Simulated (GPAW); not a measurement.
```
! title: H-GaN-H chair monolayer: simulated STM images
! method: GPAW, PAW setups; slab in vacuum (and 1 further level or step)
! program: GPAW 26.7.0
! settings of one run: mode pw, cutoff 500 eV, PBE, k mesh (12, 12), fermi-dirac smearing, smearing width 0.05 eV, nbands 200, dipole on, probe 4.8 Å, height 4 Å, vac 7 Å, STM (-1, 1) V
! cost: 2 runs, 2.1 min in all on 1 thread of Arm Neoverse V2, shared host (the runs of this entry)
! notes: The levels nearest the Fermi level on the mesh lie 2.97 eV apart, so the slab is gapped there: the smearing puts the Fermi level inside the gap, and from either face the ionisation energy is the work function plus 1.0 eV. Both are Kohn-Sham levels on the mesh, and semilocal gaps are too small, so the affinity tends to come out too large and the ionisation energy too small. The relaxation of atoms and cell ran in a fully periodic cell without the dipole layer, so the atoms of this polar layer felt a small spurious field. The layer’s cell and atoms come from the relaxation; spin-orbit coupling and temperature are left out.
! work function, upper and lower face (Fermi level placed in the gap by the smearing): 6.389 and 3.140 eV
! ionisation energy from the upper face (highest filled level on the mesh): 7.41 eV
! electron affinity from the upper face (lowest empty Kohn-Sham level on the mesh): 4.44 eV
! dipole along the normal: -0.160 e Å
CELL_PARAMETERS angstrom
3.21040 0.00000 0.00000
-1.60520 2.78029 0.00000
0.00000 0.00000 17.34520
ATOMIC_POSITIONS crystal
H 0.66667 0.33333 0.40357
N 0.66667 0.33333 0.46264
Ga 0.33333 0.66667 0.50521
H 0.33333 0.66667 0.59643
```

[Logs are printed without paths, hosts, clocks, repeated set-up lines and the standing remarks that a program may print on its own settings, such as how far it seeks lower states.]

[Hosts, paths, dates, database ids (printed as entryN), source tags and the programs' standing remarks are cut or masked in the printed files.]
